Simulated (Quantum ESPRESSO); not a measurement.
## Band extrema and thermoelectric coefficients of Al3GaAs4 (ordered alloy, x = 0.25, cubic ordering, run in its primitive cell, cell built by hand)

How do electrons and holes move in Al3GaAs4 (ordered alloy, x = 0.25, cubic ordering, run in its primitive cell, cell built by hand)? Find the band edges, their curvature and the transport coefficients against doping.

Method: DFT PBEsol, scalar-relativistic, plane waves, GBRV ultrasoft pseudopotentials, in Quantum ESPRESSO 7.5.

The structure was built from a prototype and need not be the compound's stable phase.

## (1) The structure

The structure is cubic, space group P-43m (No. 215). Conventional cell: a = 5.659 Å, b = 5.659 Å, c = 5.659 Å, α = 90.00°, β = 90.00°, γ = 90.00°. Ga has 4 As at 2.45 Å nearest. Nearest to Al lie 4 As at 2.45 Å. Nearest to As lie 1 Ga at 2.45 Å and 3 Al at 2.45 Å. Farther neighbours are not listed.

Coordinates:

```cif
data_structure
_symmetry_space_group_name_H-M 'P-43m'
_symmetry_Int_Tables_number 215
_cell_length_a 5.6590
_cell_length_b 5.6590
_cell_length_c 5.6590
_cell_angle_alpha 90.000
_cell_angle_beta 90.000
_cell_angle_gamma 90.000
_cell_volume 181.23
loop_
_atom_site_label
_atom_site_type_symbol
_atom_site_symmetry_multiplicity
_atom_site_Wyckoff_symbol
_atom_site_fract_x
_atom_site_fract_y
_atom_site_fract_z
_atom_site_occupancy
Ga1 Ga 1 a 0.00000 0.00000 0.00000 1
Al1 Al 3 c 0.00000 0.50000 0.50000 1
As1 As 4 e 0.25000 0.25000 0.25000 1
```

## (2) A first look on a coarse mesh

A cheap first run: it tells metal from semiconductor and sets the mesh and the occupations of what follows.

Input file probe.in:

```
 &control
    calculation='scf',
    prefix='x',
    outdir='./tmp',
    pseudo_dir='./pseudo',
    tprnfor=.true.,
    tstress=.true.,
    verbosity='high',
 /
 &system
    ibrav=0,
    nat=8,
    ntyp=3,
    ecutwfc=45.0,
    ecutrho=270.0,
    occupations='smearing',
    smearing='gaussian',
    degauss=0.01,
 /
 &electrons
    conv_thr=1.0d-07,
    mixing_beta=0.7,
    electron_maxstep=100,
 /
ATOMIC_SPECIES
 Ga     69.7230  Ga.upf
 Al     26.9815  Al.upf
 As     74.9216  As.upf
CELL_PARAMETERS angstrom
     5.659000000    0.000000000    0.000000000
     0.000000000    5.659000000    0.000000000
     0.000000000    0.000000000    5.659000000
ATOMIC_POSITIONS crystal
 Ga     0.000000000   0.000000000   0.000000000
 Al     0.000000000   0.500000000   0.500000000
 Al     0.500000000   0.000000000   0.500000000
 Al     0.500000000   0.500000000   0.000000000
 As     0.250000000   0.250000000   0.250000000
 As     0.250000000   0.750000000   0.750000000
 As     0.750000000   0.250000000   0.750000000
 As     0.750000000   0.750000000   0.250000000
K_POINTS automatic
 4 4 4 0 0 0
```

Launch:

```console
OMP_NUM_THREADS=1 mpirun -n 4 pw.x -nk 4 -in probe.in > probe.out
```

Log:

```text
Program PWSCF v.7.5

     This program is part of the open-source Quantum ESPRESSO suite
     for quantum simulation of materials; please cite
         "P. Giannozzi et al., J. Phys.:Condens. Matter 21 395502 (2009);
         "P. Giannozzi et al., J. Phys.:Condens. Matter 29 465901 (2017);
         "P. Giannozzi et al., J. Chem. Phys. 152 154105 (2020);
     in publications or presentations arising from this work. More details at

     Message from routine setup:
     using ibrav=0 with symmetry is DISCOURAGED, use correct ibrav instead

     G-vector sticks info
     --------------------
     sticks:   dense  smooth     PW     G-vecs:    dense   smooth      PW
     Sum        2449    1641    481                91911    49941    7809

     Using Slab Decomposition

     bravais-lattice index     =            0
     lattice parameter (alat)  =      10.6940  a.u.
     unit-cell volume          =    1222.9697 (a.u.)^3
     number of atoms/cell      =            8
     number of atomic types    =            3
     number of electrons       =        48.00
     number of Kohn-Sham states=           29
     kinetic-energy cutoff     =      45.0000  Ry
     charge density cutoff     =     270.0000  Ry
     scf convergence threshold =      1.0E-07
     mixing beta               =       0.7000
     number of iterations used =            8  plain     mixing
     Exchange-correlation= SLA  PW   PSX  PSC
                           (   1   4  10   8   0   0   0)

     celldm(1)=  10.693960  celldm(2)=   0.000000  celldm(3)=   0.000000
     celldm(4)=   0.000000  celldm(5)=   0.000000  celldm(6)=   0.000000

     crystal axes: (cart. coord. in units of alat)
               a(1) = (   1.000000   0.000000   0.000000 )
               a(2) = (   0.000000   1.000000   0.000000 )
               a(3) = (   0.000000   0.000000   1.000000 )

     reciprocal axes: (cart. coord. in units 2 pi/alat)
               b(1) = (  1.000000  0.000000  0.000000 )
               b(2) = (  0.000000  1.000000  0.000000 )
               b(3) = (  0.000000  0.000000  1.000000 )

     PseudoPot. # 1 for Ga read from file:
     ./pseudo/Ga.upf
     Pseudo is Ultrasoft + core correction, Zval = 19.0
     Using radial grid of  871 points,  6 beta functions with:
                l(1) =   0
                l(2) =   0
                l(3) =   1
                l(4) =   1
                l(5) =   2
                l(6) =   2
     Q(r) pseudized with  8 coefficients,  rinner =    1.250   1.250   1.250
                                                       1.250   1.250

     PseudoPot. # 2 for Al read from file:
     ./pseudo/Al.upf
     Pseudo is Ultrasoft + core correction, Zval =  3.0
     Using radial grid of  893 points,  3 beta functions with:
                l(1) =   0
                l(2) =   1
                l(3) =   2
     Q(r) pseudized with  8 coefficients,  rinner =    0.900   0.900   0.900
                                                       0.900   0.900

     PseudoPot. # 3 for As read from file:
     ./pseudo/As.upf
     Pseudo is Ultrasoft + core correction, Zval =  5.0
     Using radial grid of  875 points,  6 beta functions with:
                l(1) =   0
                l(2) =   0
                l(3) =   1
                l(4) =   1
                l(5) =   2
                l(6) =   2
     Q(r) pseudized with  8 coefficients,  rinner =    1.300   1.300   1.300
                                                       1.300   1.300

     atomic species   valence    mass     pseudopotential
     Ga               19.00    69.72300     Ga( 1.00)
     Al                3.00    26.98150     Al( 1.00)
     As                5.00    74.92160     As( 1.00)

     24 Sym. Ops. (no inversion) found

                                    s                        frac. trans.

      isym =  1     identity

 cryst.   s( 1) = (     1          0          0      )
                  (     0          1          0      )
                  (     0          0          1      )

 cart.    s( 1) = (  1.0000000  0.0000000  0.0000000 )
                  (  0.0000000  1.0000000  0.0000000 )
                  (  0.0000000  0.0000000  1.0000000 )

      isym =  2     180 deg rotation - cart. axis [0,0,1]

 cryst.   s( 2) = (    -1          0          0      )
                  (     0         -1          0      )
                  (     0          0          1      )

 cart.    s( 2) = ( -1.0000000  0.0000000  0.0000000 )
                  (  0.0000000 -1.0000000  0.0000000 )
                  (  0.0000000  0.0000000  1.0000000 )

      isym =  3     180 deg rotation - cart. axis [0,1,0]

 cryst.   s( 3) = (    -1          0          0      )
                  (     0          1          0      )
                  (     0          0         -1      )

 cart.    s( 3) = ( -1.0000000  0.0000000  0.0000000 )
                  (  0.0000000  1.0000000  0.0000000 )
                  (  0.0000000  0.0000000 -1.0000000 )

      isym =  4     180 deg rotation - cart. axis [1,0,0]

 cryst.   s( 4) = (     1          0          0      )
                  (     0         -1          0      )
                  (     0          0         -1      )

 cart.    s( 4) = (  1.0000000  0.0000000  0.0000000 )
                  (  0.0000000 -1.0000000  0.0000000 )
                  (  0.0000000  0.0000000 -1.0000000 )

      isym =  5     120 deg rotation - cart. axis [-1,-1,-1]

 cryst.   s( 5) = (     0          0          1      )
[...]
cart.    s( 5) = (  0.0000000  1.0000000  0.0000000 )
[...]
isym =  6     120 deg rotation - cart. axis [-1,1,1]

 cryst.   s( 6) = (     0          0         -1      )
[...]
cart.    s( 6) = (  0.0000000 -1.0000000  0.0000000 )
[...]
isym =  7     120 deg rotation - cart. axis [1,1,-1]

 cryst.   s( 7) = (     0          0         -1      )
[...]
cart.    s( 7) = (  0.0000000  1.0000000  0.0000000 )
[...]
isym =  8     120 deg rotation - cart. axis [1,-1,1]

 cryst.   s( 8) = (     0          0          1      )
[...]
cart.    s( 8) = (  0.0000000 -1.0000000  0.0000000 )
[...]
isym =  9     120 deg rotation - cart. axis [1,1,1]

 cryst.   s( 9) = (     0          1          0      )
[...]
cart.    s( 9) = (  0.0000000  0.0000000  1.0000000 )
[...]
isym = 10     120 deg rotation - cart. axis [-1,1,-1]

 cryst.   s(10) = (     0         -1          0      )
[...]
7.6006   7.8022   8.8416   8.9740   9.6923

     occupation numbers
     1.0000   1.0000   1.0000   1.0000   1.0000   1.0000   1.0000   1.0000
[...]
0.0000   0.0000   0.0000   0.0000   0.0000

          k = 0.0000 0.2500 0.2500 (  6226 PWs)   bands (ev):

[...]
7.3894   8.0110   8.0809   8.4181   8.8128

     occupation numbers
[...]
0.0000   0.0000   0.0000   0.0000   0.0000

          k = 0.0000 0.2500-0.5000 (  6244 PWs)   bands (ev):

[...]
8.4995   8.8250   8.8760   9.0569   9.3419

     occupation numbers
[...]
0.0000   0.0000   0.0000   0.0000   0.0000

          k = 0.0000-0.5000-0.5000 (  6216 PWs)   bands (ev):

[...]
8.2119   8.6058   8.6058   8.7171  11.1549

     occupation numbers
[...]
0.0000   0.0000   0.0000   0.0000   0.0000

          k = 0.2500 0.2500 0.2500 (  6238 PWs)   bands (ev):

[...]
7.3570   7.7827   7.8648   7.8648  10.1637

     occupation numbers
[...]
0.0000   0.0000   0.0000   0.0000   0.0000

          k = 0.2500 0.2500-0.5000 (  6238 PWs)   bands (ev):

[...]
7.8828   8.3133   8.8067   9.0105   9.4670

     occupation numbers
[...]
0.0000   0.0000   0.0000   0.0000   0.0000

          k = 0.2500-0.5000-0.5000 (  6216 PWs)   bands (ev):

[...]
7.5688   8.2655   8.2655   8.3313   9.8551

     occupation numbers
[...]
1.0000   1.0000   1.0000   1.0000   1.0000   1.0000   1.0000   1.0000
     1.0000   1.0000   1.0000   1.0000   1.0000   1.0000   1.0000   1.0000
     0.0000   0.0000   0.0000   0.0000   0.0000

          k =-0.5000-0.5000-0.5000 (  6152 PWs)   bands (ev):

   -88.4791 -88.4791 -88.4791  -9.0973  -9.0973  -9.0973  -9.0118  -9.0118
    -5.4001  -5.1731  -5.1731  -5.1731  -0.9682  -0.3600  -0.3600  -0.3600
     4.4242   4.4242   4.4242   4.4713   4.4713   4.5005   4.5005   4.5005
     6.4402   7.3931   7.3931   7.3931   9.9079

     occupation numbers
     1.0000   1.0000   1.0000   1.0000   1.0000   1.0000   1.0000   1.0000
     1.0000   1.0000   1.0000   1.0000   1.0000   1.0000   1.0000   1.0000
     1.0000   1.0000   1.0000   1.0000   1.0000   1.0000   1.0000   1.0000
     0.0000   0.0000   0.0000   0.0000   0.0000

     the Fermi energy is     5.9121 ev

!    total energy              =    -595.14998924 Ry
     estimated scf accuracy    <       0.00000004 Ry
     smearing contrib. (-TS)   =      -0.00000000 Ry
     internal energy E=F+TS    =    -595.14998924 Ry

     The total energy is F=E-TS. E is the sum of the following terms:
     one-electron contribution =    -477.15130673 Ry
     hartree contribution      =     256.36454728 Ry
     xc contribution           =    -185.97855271 Ry
     ewald contribution        =    -188.38467708 Ry

     convergence has been achieved in   9 iterations

     Forces acting on atoms (cartesian axes, Ry/au):

     atom    1 type  1   force =     0.00000000    0.00000000    0.00000000
     atom    2 type  2   force =     0.00000000    0.00000000    0.00000000
     atom    3 type  2   force =     0.00000000    0.00000000    0.00000000
     atom    4 type  2   force =     0.00000000    0.00000000    0.00000000
     atom    5 type  3   force =     0.00066238    0.00066238    0.00066238
     atom    6 type  3   force =     0.00066238   -0.00066238   -0.00066238
     atom    7 type  3   force =    -0.00066238    0.00066238   -0.00066238
     atom    8 type  3   force =    -0.00066238   -0.00066238    0.00066238
     The non-local contrib.  to forces
     atom    1 type  1   force =     0.00000000    0.00000000    0.00000000
     atom    2 type  2   force =     0.00000000    0.00000000    0.00000000
     atom    3 type  2   force =     0.00000000    0.00000000    0.00000000
     atom    4 type  2   force =     0.00000000    0.00000000    0.00000000
     atom    5 type  3   force =     0.03402923    0.03402923    0.03402923
     atom    6 type  3   force =     0.03402923   -0.03402923   -0.03402923
     atom    7 type  3   force =    -0.03402923    0.03402923   -0.03402923
     atom    8 type  3   force =    -0.03402923   -0.03402923    0.03402923
     The ionic contribution  to forces
[...]
The local contribution  to forces
[...]
The core correction contribution to forces
[...]
The Hubbard contrib.    to forces
[...]
The SCF correction term to forces
     atom    1 type  1   force =    -0.00000000   -0.00000000    0.00000000
     atom    2 type  2   force =     0.00000000   -0.00000000    0.00000000
     atom    3 type  2   force =     0.00000000   -0.00000000    0.00000000
     atom    4 type  2   force =     0.00000000    0.00000000   -0.00000000
     atom    5 type  3   force =     0.00001166    0.00001166    0.00001166
     atom    6 type  3   force =     0.00001166   -0.00001166   -0.00001166
     atom    7 type  3   force =    -0.00001166    0.00001166   -0.00001166
     atom    8 type  3   force =    -0.00001166   -0.00001166    0.00001166

     Total force =     0.002295     Total SCF correction =     0.000040

     Computing stress (Cartesian axis) and pressure

          total   stress  (Ry/bohr**3)                   (kbar)     P=        5.51
   0.00003749   0.00000000   0.00000000            5.51        0.00        0.00
   0.00000000   0.00003749   0.00000000            0.00        5.51        0.00
   0.00000000   0.00000000   0.00003749            0.00        0.00        5.51

     kinetic stress (kbar)   3660.33      0.00      0.00
                                0.00   3660.33      0.00
                                0.00      0.00   3660.33

     local   stress (kbar)  -2281.58     -0.00     -0.00
                               -0.00  -2281.58     -0.00
                               -0.00     -0.00  -2281.58

     nonloc. stress (kbar)  -1438.52      0.00      0.00
                                0.00  -1438.52      0.00
                                0.00      0.00  -1438.52

     hartree stress (kbar)  10278.95     -0.00     -0.00
                               -0.00  10278.95      0.00
                               -0.00      0.00  10278.95

     exc-cor stress (kbar)  12610.27      0.00      0.00
                                0.00  12610.27      0.00
                                0.00      0.00  12610.27

     corecor stress (kbar) -15270.63     -0.00      0.00
                               -0.00 -15270.63      0.00
                                0.00      0.00 -15270.63

     ewald   stress (kbar)  -7553.29      0.00      0.00
                                0.00  -7553.29      0.00
                                0.00      0.00  -7553.29

     hubbard stress (kbar)      0.00      0.00      0.00
                                0.00      0.00      0.00
                                0.00      0.00      0.00

     DFT-D   stress (kbar)      0.00      0.00      0.00
[...]
XDM     stress (kbar)      0.00      0.00      0.00
[...]
dft-nl  stress (kbar)      0.00      0.00      0.00
                                0.00      0.00      0.00
                                0.00      0.00      0.00

     TS-vdW  stress (kbar)      0.00      0.00      0.00
                                0.00      0.00      0.00
                                0.00      0.00      0.00

     MDB     stress (kbar)      0.00      0.00      0.00
                                0.00      0.00      0.00
                                0.00      0.00      0.00

     3D-RISM stress (kbar)      0.00      0.00      0.00
                                0.00      0.00      0.00
                                0.00      0.00      0.00

     Writing all to output data dir ./tmp/x.save/ :
     XML data file, charge density, pseudopotentials, collected wavefunctions

   JOB DONE.
```

It took 19 s on 4 MPI ranks of Arm Neoverse V1, shared host; peak memory 0.2 GiB.

This step gave:

```yaml
free_energy: -8097.4281 eV
energy_per_atom: -1012.1785 eV
volume_per_atom: 22.65 Å³
pressure: 0.5510 GPa
gap_on_the_ground_state_mesh: 1.076 eV
```

The cell starts near rest (0.6 GPa), and the mesh shows a gap of 1.08 eV.

(Continued in part 2 of 6.)

[Launcher and loader lines and one remark on files are left out of these logs.]

[Logs are printed without paths, hosts, clocks, repeated set-up lines and the standing remarks that a program may print on its own settings, such as how far it seeks lower states.]

[Hosts, paths, dates, database ids (printed as entryN), source tags and the programs' standing remarks are cut or masked in the printed files.]
